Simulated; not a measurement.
# What other settings do to the phonons of SnSeS monolayer, Janus

Aim: a phonon run on SnSeS monolayer, Janus at the usual settings, then tests of other inputs against it.

Calculated with an electronic-structure code; DFT LDA, scalar-relativistic, plane waves, PAW.

Report form: the programs' logs are mostly left out.

## 1. The starting structure

The cell holds 3 atoms: 1 Sn, 1 S and 1 Se. Cell: a = 3.694 Å, b = 3.694 Å, c = 30.000 Å, α = 90.0°, β = 90.0°, γ = 120.0°. Vacuum lies along c.

## 2. Modes at Γ

The cell comes from relaxations at this level that are not shown. The zone centre comes first: it holds the modes that light can see, as far as symmetry allows. The response to a homogeneous field gives the Born charges and the dielectric tensor, and its change with displacement the Raman tensors.

Contents of input.yaml:

```yaml
crystal:
  lattice:
    - [3.693866742, 0.0, 0.0]
    - [-1.846933371, 3.1989824368, 0.0]
    - [0.0, 0.0, 30.0]
  atoms:
    - { symbol: Sn, position: [0.0, 0.0, 0.3339030727] }
    - { symbol: S, position: [0.3333333333, 0.6666666667, 0.3821444804] }
    - { symbol: Se, position: [0.6666666667, 0.3333333333, 0.2806191135] }
  periodic: [true, true, false]
kpoints:
  mp_grid: { grid: [12, 12, 1] }
hamiltonian:
  xc: lda
scf:
  occupations: { method: fixed }
output:
  eigenvalues: true
phonons:
  method: dfpt
  dielectric: true
  raman: true
```

Run with:

```sh
$ dft run input.yaml --threads 8 --pin off --max-ram 14336MiB --backend cpu --events-out ev --progress --plain --runs-dir out
```

The job ended after 3.5 min (8 threads of Intel Xeon 6975P-C (Granite Rapids), shared host; peak memory 3.5 GiB; 25 min of CPU time).

Numbers from this step:

* gap on the k-mesh: 0.8435 eV
* sum-rule residual before enforcement: 1.60e-4 eV/Å²
* miss of the charge sum rule: 0.002350 e
* estimated error of the dielectric tensor: 0.009460
* estimated error of the Born charges: 0.02199 e
* point group: 3m
* area per atom: 3.939 Å²
* highest optical mode at the zone centre (no LO-TO term): 329.5 cm⁻¹
* lowest optical zone-centre mode: 136.2 cm⁻¹
* largest Born charge (third of the trace): 3.340 e

Without the LO-TO term. Patterns of degenerate modes are one choice out of their space. The modes at Γ (shares of kinetic energy by element, %):

```csv
mode,frequency (cm⁻¹),symmetry,Sn %,S %,Se %
1,0.0,acoustic,52,14,34
2,0.0,acoustic,52,14,34
3,0.0,acoustic,52,14,34
4,136.2,E,22,14,65
5,136.2,E,22,14,65
6,192.0,E,27,72,1
7,192.0,E,27,72,1
8,225.5,A1,19,18,64
9,329.5,A1,30,68,2
```

Displacements in mode 5 (136.2 cm⁻¹), the largest set to 1:
```
Sn1 -0.47  0.00  0.00
S2  -0.72  0.00  0.00
Se3  1.00  0.00  0.00
```

Displacements in mode 9 (329.5 cm⁻¹), the largest set to 1:
```
Sn1  0.00  0.00 -0.34
S2   0.00  0.00  1.00
Se3  0.00  0.00  0.11
```

Before it was imposed, the acoustic sum rule was missed by 1.6e-4 eV/Å² and the charge sum rule by 0.0023 e. Small misses are needed for a sound result but don't prove that mesh and cutoff are converged. The lowest optical mode is real, 136 cm⁻¹.

## 3. Response at finite wavevector

Stability and thermal properties need the whole zone. Linear response on a 6×6×1 q mesh gives force constants as far as a supercell of that size would, and the tensors from the zone-centre run are typed in so that the long-range dipole term is interpolated apart.

input.yaml, the sections that differ from step 2:

```yaml
phonons:
  method: dfpt
  qmesh: [6, 6, 1]
  temperatures: { t_max: 1000, t_step: 50 }
  qpath:
    path:
      - [0.0, 0.0, 0.0]
      - [0.5, 0.0, 0.0]
      - [0.33333333, 0.33333333, 0.0]
      - [0.0, 0.0, 0.0]
    npoints: 10
  isolated: true
  non_analytic_term:
    high_frequency_dielectric_tensor: [[2.8172, 0.0, 0.0], [0.0, 2.8172, 0.0], [0.0, 0.0, 1.1679]]
    born_effective_charges:
      - { species: Sn, tensor: [[4.8551, 0.0, 0.0], [0.0, 4.8551, 0.0], [0.0, 0.0, 0.3109]] }
      - { species: S, tensor: [[-2.3907, 0.0, 0.0], [0.0, -2.3907, 0.0], [0.0, 0.0, -0.1713]] }
      - { species: Se, tensor: [[-2.4644, 0.0, 0.0], [0.0, -2.4644, 0.0], [0.0, 0.0, -0.1396]] }
    source: "zone-centre run at this cell"
# crystal, kpoints, hamiltonian, scf, output: as in step 2
```

Run time: 4.6 min. Hardware: 8 threads; peak memory 2.9 GiB.

This step gave:

```yaml
sum_rule_residual_before_enforcement: 8.01e-5 eV/Å²
lowest_frequency_on_the_path: -2.816 cm⁻¹
highest_frequency_on_the_path_or_at_a_solved_wavevector: 329.5 cm⁻¹
lowest_mode_on_the_q_mesh_acoustic_modes_at_gamma_apart: 18.83 cm⁻¹
```

Frequencies (cm⁻¹) solved at each irreducible wavevector; negative means imaginary. Frequencies by wavevector, by row:

```csv
q in reciprocal lattice units,star,mode 1,mode 2,mode 3,mode 4,mode 5,mode 6,mode 7,mode 8,mode 9
0 0 0,1,0,0,0,136.2,136.2,192,192,225.5,329.5
0 0.1667 0,6,18.8,44.8,76.6,136.5,169.1,195.6,215.8,254.6,307.1
0 0.3333 0,6,47.3,70.4,126.3,134.1,181.2,201.6,207.1,258.4,290.4
0 -0.5 0,3,61.9,77.7,133.3,139.5,174.3,204.4,209.6,261.2,285.8
0.1667 0.1667 0,6,38.6,80.7,108,146.6,178.8,196.1,217.3,253.9,290.9
0.1667 0.3333 0,12,57.8,99.8,130.1,150.4,174.1,196.1,225.1,255.8,281.5
0.3333 0.3333 0,2,61.2,116.5,134.1,161.4,169.1,187.9,241.4,250.1,276.1
```

Symmetry leaves 7 wavevectors to solve. The lowest mode among them, the acoustic zeros apart, lies at q = (0, 0.167, 0) and is real, 18.8 cm⁻¹.

## 4. Test: finite displacements in a 5×5×3 supercell

The change under test: finite displacements in a 5×5×3 supercell. Against the base run the input also has no typed dielectric and Born tensors and a cap on SCF iterations.

input.yaml, the sections that differ from step 3:

```yaml
scf:
  occupations: { method: fixed }
  max_iter: 50
phonons:
  method: fd
  supercell: [5, 5, 3]
  temperatures: { t_max: 1000, t_step: 50 }
  qpath:
    path:
      - [0.0, 0.0, 0.0]
      - [0.5, 0.0, 0.0]
      - [0.33333333, 0.33333333, 0.0]
      - [0.0, 0.0, 0.0]
    npoints: 10
# crystal, kpoints, hamiltonian, output: as in step 3
```

Elapsed: 0.02 s, on 8 threads; peak memory 0.045 GiB.

The program refused the input before any cycle.

The program's message: “Error: 2 input errors — fix all and re-run
  1. invalid value for `phonons.supercell`: axis 0: the count 5 must divide kpoints.mp_grid.grid dimension 12 — the displaced supercells solve the k-mesh fol …”

The fault put into the input: a supercell that doesn't divide the k mesh.

## 5. Test: a typed displacement of 0.0005 Å

The change under test: a typed displacement of 0.0005 Å. A short step drowns in force noise and a long one picks up anharmonic terms. Against the base run the input also has finite displacements, to which this key belongs, in place of linear response, in a 2×2×1 supercell and no typed dielectric and Born tensors.

Changes to input.yaml since step 4:

```diff
@@ -16,3 +16,2 @@
   occupations: { method: fixed }
-  max_iter: 50
 output:
@@ -21,3 +20,3 @@
   method: fd
-  supercell: [5, 5, 3]
+  supercell: [2, 2, 1]
   temperatures: { t_max: 1000, t_step: 50 }
@@ -30 +29,2 @@
     npoints: 10
+  amplitude: 0.0005
```

Wall time 49 s (8 threads); peak memory 4.7 GiB.

This step gave:

```
atoms in the supercell               : 12
sum-rule residual before enforcement : 0.03137 eV/Å²
lowest frequency on the path         : -21.83 cm⁻¹
```

Without the LO-TO term. Patterns of degenerate modes are one choice out of their space. The modes at Γ (shares of kinetic energy by element, %):

| mode | frequency (cm⁻¹) | symmetry | Sn % | S % | Se % |
| --- | --- | --- | --- | --- | --- |
| 1 | 0.0 | acoustic | 52 | 14 | 34 |
| 2 | 0.0 | acoustic | 52 | 14 | 34 |
| 3 | 0.0 | acoustic | 52 | 14 | 34 |
| 4 | 136.2 | E | 22 | 14 | 65 |
| 5 | 136.2 | E | 22 | 14 | 65 |
| 6 | 192.0 | E | 27 | 72 | 1 |
| 7 | 192.0 | E | 27 | 72 | 1 |
| 8 | 225.5 | A1 | 19 | 18 | 64 |
| 9 | 329.5 | A1 | 30 | 68 | 2 |

With finite displacements and a typed displacement of 0.0005 Å in place of linear response, the modes at Γ move by less than 0.1 cm⁻¹.

## 6. Test: listed wavevectors

The change under test: listed wavevectors. Wavevectors can be solved one by one, with no interpolation. Against the base run the input also has no typed dielectric and Born tensors.

input.yaml, the sections that differ from step 5:

```yaml
phonons:
  method: dfpt
  qpoints: [[0.5, 0, 0], [0.5, 0.5, 0], [0.25, 0, 0]]
# crystal, kpoints, hamiltonian, scf, output: as in step 5
```

Elapsed: 1.8 min, on 8 threads; peak memory 2.9 GiB; 14 min of CPU time.

This step gave:

```yaml
sum_rule_residual_before_enforcement: 8.01e-5 eV/Å²
```

Frequencies (cm⁻¹) solved at each listed wavevector; negative means imaginary. Points related by symmetry give equal rows. Frequencies by wavevector, by row:

```
q in reciprocal lattice units  mode 1  mode 2  mode 3  mode 4  mode 5  mode 6  mode 7  mode 8  mode 9
                      0.5 0 0    61.9    77.7   133.3   139.5   174.3   204.4   209.6   261.2   285.8
                    0.5 0.5 0    61.9    77.7   133.3   139.5   174.3   204.4   209.6   261.2   285.8
                     0.25 0 0    33.4    60.2     106   135.4   180.9   198.7   208.6   256.9   296.5
```

Without the LO-TO term. Patterns of degenerate modes are one choice out of their space. The modes at Γ (shares of kinetic energy by element, %):

(Unchanged from step 5.)

Solved one by one, the lowest modes are 61.9 cm⁻¹ at q = (0.5, 0, 0), 61.9 cm⁻¹ at q = (0.5, 0.5, 0) and 33.4 cm⁻¹ at q = (0.25, 0, 0).

## 7. Outcome

```
highest optical mode at the zone centre (no LO-TO term), base                             : 330 cm⁻¹
lowest optical zone-centre mode, base                                                     : 136 cm⁻¹
highest optical mode at the zone centre (no LO-TO term), a typed displacement of 0.0005 Å : 330 cm⁻¹
lowest optical zone-centre mode, a typed displacement of 0.0005 Å                         : 136 cm⁻¹
highest optical mode at the zone centre (no LO-TO term), listed wavevectors               : 330 cm⁻¹
lowest optical zone-centre mode, listed wavevectors                                       : 136 cm⁻¹
```

What this shows: With finite displacements in a 5×5×3 supercell the run was refused at the start: a supercell that doesn't divide the k mesh. With finite displacements and a typed displacement of 0.0005 Å in place of linear response, the modes at Γ move by less than 0.1 cm⁻¹. Solved one by one, the lowest modes are 61.9 cm⁻¹ at q = (0.5, 0, 0), 61.9 cm⁻¹ at q = (0.5, 0.5, 0) and 33.4 cm⁻¹ at q = (0.25, 0, 0). In a sheet or slab the interpolated bending branch near Γ is rough, since the rotational sum rule isn't imposed. Dielectric tensors refer to the cell with its vacuum. The program warns that the interpolation holds no quadrupole term, so branches close to Γ can be off in this crystal. Spin-orbit coupling is left out, which can matter for the heavy elements here. The starting cell was built on a prototype and not taken from a measurement. These are harmonic frequencies at zero temperature: anharmonic shifts, linewidths and thermal expansion are left out.

[Logs are printed without paths, hosts, clocks, repeated set-up lines and the standing remarks that a program may print on its own settings, such as how far it seeks lower states.]

[Hosts, paths, dates, database ids (printed as entryN), source tags and the programs' standing remarks are cut or masked in the printed files.]
